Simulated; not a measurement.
# I(V) of Ag(111) / 5.25 Å vacuum / Ag(111), part 2 of 2

How far does the current of Ag(111) / 5.25 Å vacuum / Ag(111) stay linear?

unnamed code; plane-wave DFT, PBE, PAW files; density and current solved under bias between two reservoirs (Landauer), atoms on ideal sites; PAW set soft_1.

So far. Step 2 (Current against voltage): The biased cycles converged, and the potential of a lead differs from one period to the next by at most 53 meV, more than the few hundredths of an eV wanted.

## 4. The same junction, with changed settings

A repeat with a deliberate mistake in the input, to see how the program answers it.

This step: plane-wave DFT, PBE, PAW files; density and current solved under bias between two reservoirs (Landauer), atoms on ideal sites; changed: output.current_voltage.bias = [4.0], scf.max_iter = 50; PAW set soft_1.

File input.yaml:

```yaml
crystal:
  lattice:
    - [2.8893797293, 0.0, 0.0]
    - [-1.4446898646, 2.5022762467, 0.0]
    - [0.0, 0.0, 66.4333733993]
  atoms:
    - { symbol: Ag, position: [0.0, 0.0, 0.1053687272] }
    - { symbol: Ag, position: [0.3333333333, 0.6666666667, 0.1408805272] }
    - { symbol: Ag, position: [0.6666666667, 0.3333333333, 0.1763923272] }
    - { symbol: Ag, position: [0.0, 0.0, 0.2119041272] }
    - { symbol: Ag, position: [0.3333333333, 0.6666666667, 0.2474159272] }
    - { symbol: Ag, position: [0.6666666667, 0.3333333333, 0.2829277273] }
    - { symbol: Ag, position: [0.0, 0.0, 0.3184395273] }
    - { symbol: Ag, position: [0.3333333333, 0.6666666667, 0.3539513273] }
    - { symbol: Ag, position: [0.6666666667, 0.3333333333, 0.3894631273] }
    - { symbol: Ag, position: [0.0, 0.0, 0.4249749273] }
    - { symbol: Ag, position: [0.3333333333, 0.6666666667, 0.4604867273] }
    - { symbol: Ag, position: [0.0, 0.0, 0.5395132727] }
    - { symbol: Ag, position: [0.3333333333, 0.6666666667, 0.5750250727] }
    - { symbol: Ag, position: [0.6666666667, 0.3333333333, 0.6105368727] }
    - { symbol: Ag, position: [0.0, 0.0, 0.6460486727] }
    - { symbol: Ag, position: [0.3333333333, 0.6666666667, 0.6815604727] }
    - { symbol: Ag, position: [0.6666666667, 0.3333333333, 0.7170722727] }
    - { symbol: Ag, position: [0.0, 0.0, 0.7525840728] }
    - { symbol: Ag, position: [0.3333333333, 0.6666666667, 0.7880958728] }
    - { symbol: Ag, position: [0.6666666667, 0.3333333333, 0.8236076728] }
    - { symbol: Ag, position: [0.0, 0.0, 0.8591194728] }
    - { symbol: Ag, position: [0.3333333333, 0.6666666667, 0.8946312728] }
kpoints:
  mp_grid: { grid: [8, 8, 1] }
hamiltonian:
  xc: pbe
  pseudopotentials: { kind: paw, paw: { folder: soft_1 } }
scf:
  occupations: { method: fermi_dirac, width: 0.1 }
  max_iter: 50
output:
  current_voltage:
    leads: [[4, 5], [15, 16]]
    bias: [4.0]
    kmesh: [16, 16]
    de: 0.036
    electrode_ends: [10, 11]
  write_potential: true
  write_density: true
  volumetric_format: npy
```

Run with:

```
$ dft run input.yaml --threads 4 --pin off --max-ram 15360MiB --backend cpu --events-out ev --progress --plain --runs-dir out
```

Numbers of over 12 decimals in the logs are rounded to 6 here.

Log:

```text
[...]
Crystal: 22 atoms, lattice volume = 480.315 Å³
Basis set: ecut = 420 eV, 9379 PW (Γ)
Bands: 251, of which v1, the nominal top of the filled ones, is band 209 counted from 1 (208 counted from 0)
Symmetry: 12 space group operations
[...]
k-points: 10 of 64
[...]
SCF iter   1: F=—  HF=-166996.902411 eV  |F-HF|=—  |Δ(HF+E_count)|=         —  Δρ=6.05e-2  dr2=2.01e1  ethr=3.10e-3  ⟨swp⟩=5.4  Hψ=8016  notcnv=0  defer=144
[...]
SCF iter  10: F=-166991.776455 eV  HF=-166991.776455 eV  |F-HF|=4.07e-9  |Δ(HF+E_count)|=   7.45e-9  Δρ=1.35e-6  dr2=5.26e-9  ethr=2.39e-11  ⟨swp⟩=2.8  Hψ=5179  notcnv=0
SCF 1 converged in 10 iterations: F = -166991.776455 eV  dr2 = 5.26e-9
[...]
bias +0 V, iteration  1: dr2 4.44e-2 eV, mean Fermi level 12.4993 eV
bias +0 V, iteration  2: dr2 2.64e-3 eV, mean Fermi level 12.4943 eV
bias +0 V, iteration  3: dr2 3.62e-4 eV, mean Fermi level 12.4982 eV
bias +0 V, iteration  4: dr2 1.16e-5 eV, mean Fermi level 12.4982 eV
bias +0 V, iteration  5: dr2 1.18e-6 eV, mean Fermi level 12.4986 eV
bias +0 V, iteration  6: dr2 9.51e-8 eV, mean Fermi level 12.4988 eV
bias +4 V, iteration  1: dr2 2.50e3 eV, mean Fermi level 12.3988 eV
bias +4 V, iteration  2: dr2 8.70e2 eV, mean Fermi level 12.3861 eV
bias +4 V, iteration  3: dr2 2.09e1 eV, mean Fermi level 12.5733 eV
bias +4 V, iteration  4: dr2 1.34e1 eV, mean Fermi level 12.4801 eV
bias +4 V, iteration  5: dr2 1.36e0 eV, mean Fermi level 12.4845 eV
bias +4 V, iteration  6: dr2 1.41e-1 eV, mean Fermi level 12.4829 eV
bias +4 V, iteration  7: dr2 3.04e-2 eV, mean Fermi level 12.4821 eV
bias +4 V, iteration  8: dr2 1.68e-3 eV, mean Fermi level 12.4837 eV
bias +4 V, iteration  9: dr2 1.12e-3 eV, mean Fermi level 12.4827 eV
bias +4 V, iteration 10: dr2 1.68e-5 eV, mean Fermi level 12.4826 eV
bias +4 V, iteration 11: dr2 3.55e-6 eV, mean Fermi level 12.4828 eV
bias +4 V, iteration 12: dr2 1.88e-7 eV, mean Fermi level 12.4827 eV
bias +4 V, iteration 13: dr2 8.10e-8 eV, mean Fermi level 12.4828 eV
transmission: 87 of 870 steps passed
transmission: 174 of 870 steps passed
[...]
transmission: 870 of 870 steps passed
[...]
SCF converged after 10 iterations
Free energy (F): -166991.776455 eV
[...]
Internal energy: -166991.524612 eV  (E = F + TS)
E sigma→0 (E₀):  -166991.650533 eV
Entropy (-TS):   -0.251843 eV (-11.447 meV/atom)
Fermi energy:    12.490373 eV
[...]
--- Band table (eV; the first three rows and the last of 10) ---
  k-point 0: bands = [... 205 lower, 9.4677, 9.4949, 9.4949, 9.4949, 9.4949, 9.5653, 9.5653, 9.5653, ... 38 higher]
  k-point 1: bands = [... 205 lower, 9.4299, 9.5125, 9.5125, 9.5849, 9.5849, 9.8584, 9.8879, 10.4763, ... 38 higher]
  k-point 2: bands = [... 205 lower, 9.6108, 9.6254, 9.6254, 10.2056, 10.2314, 10.9291, 10.9653, 11.7452, ... 38 higher]
  k-point 9: bands = [... 205 lower, 14.8368, 14.9679, 14.9716, 15.1566, 15.1626, 15.3935, 15.3990, 15.6588, ... 38 higher]
--- Current–voltage curve ---
[...]
electrodes : end at 30.59 and 35.84 Å
  density    : 277 bands, filled at a thermal energy of 1.000e-1 eV; current at 300 K
[...]
+4     4.9547e-6           4.6997e-6            4.9536e-6       2.1404e-9     +3.902           5.81e-2           55.7   13
  At 0 V the conductance is 3.1047e-6 S, 4.2942e13 S/m².
```

Wall time 5.1 min (4 threads of Arm Neoverse V2, shared host); peak memory 3.8 GiB.

Residual by cycle:

cycle, log10 residual and a bar from the least value:
```
        1        1.3 ##############################
        2        1.4 ##############################
        3       -0.8 #######################
        4       -2.0 ###################
        5       -2.6 ##################
        6       -4.1 #############
        7       -4.8 ###########
        8       -6.2 ######
        9       -6.7 #####
       10       -8.3
```

The cycle converged. A setting was moved off its sound value on purpose, so this run is a test.

The fault put into the input: a first step of several volts (output.current_voltage.bias = [4.0]).

The two runs compared:

| quantity | this run | sound run | difference |
| --- | --- | --- | --- |
| conductance at 0 V (S/m²) | 4.294e13 | 4.294e13 | -1.4e7 |
| conductance at 0 V per cell (G₀) | 0.040071 | 0.040071 | -1.3e-8 |
| I/V at the lowest positive bias, per cell (G₀) | 0.015987 | 0.039397 | -0.0234 |

The two runs differ clearly in the I/V at the lowest positive bias, per cell: 0.0160 G₀ against 0.0394 G₀.

## 5. Summary of results

| Item | Value |
| --- | --- |
| conductance at 0 V | 4.3e13 S/m² |
| current density at 0.3 V | 1.27e13 A/m² |
| current density at 0.6 V | 2.43e13 A/m² |
| current density at 1 V | 3.42e13 A/m² |
| current density at 1.5 V | 4.60e13 A/m² |
| current density at 2 V | 5.34e13 A/m² |
| voltage drop at 2 V | 1.94 V |

What this shows: The junction passes 5.3e13 A/m² at 2 V and has a conductance of 4.3e13 S/m² at 0 V. With 0.040 G0 per surface cell the junction is in the tunnelling regime. 97.1 % of the bias falls between the cuts in the two leads at 2 V, the rest at the reservoirs. I/V changes by a factor of 0.63 from 0.3 to 2 V: the curve is sublinear. It stays within a tenth of its first value up to 0.6 V. At such a bias the atoms are still frozen at their places and the functional is that of the ground state; both are approximations. The leads' potential fails to repeat by up to 53 meV, more than the few hundredths of an eV wanted. On every other k-point the current differs by up to 15 % (at 0.6 V), so the mesh isn't converged.

[Logs are printed without paths, hosts, clocks, repeated set-up lines and the standing remarks that a program may print on its own settings, such as how far it seeks lower states.]

[Hosts, paths, dates, database ids (printed as entryN), source tags and the programs' standing remarks are cut or masked in the printed files.]
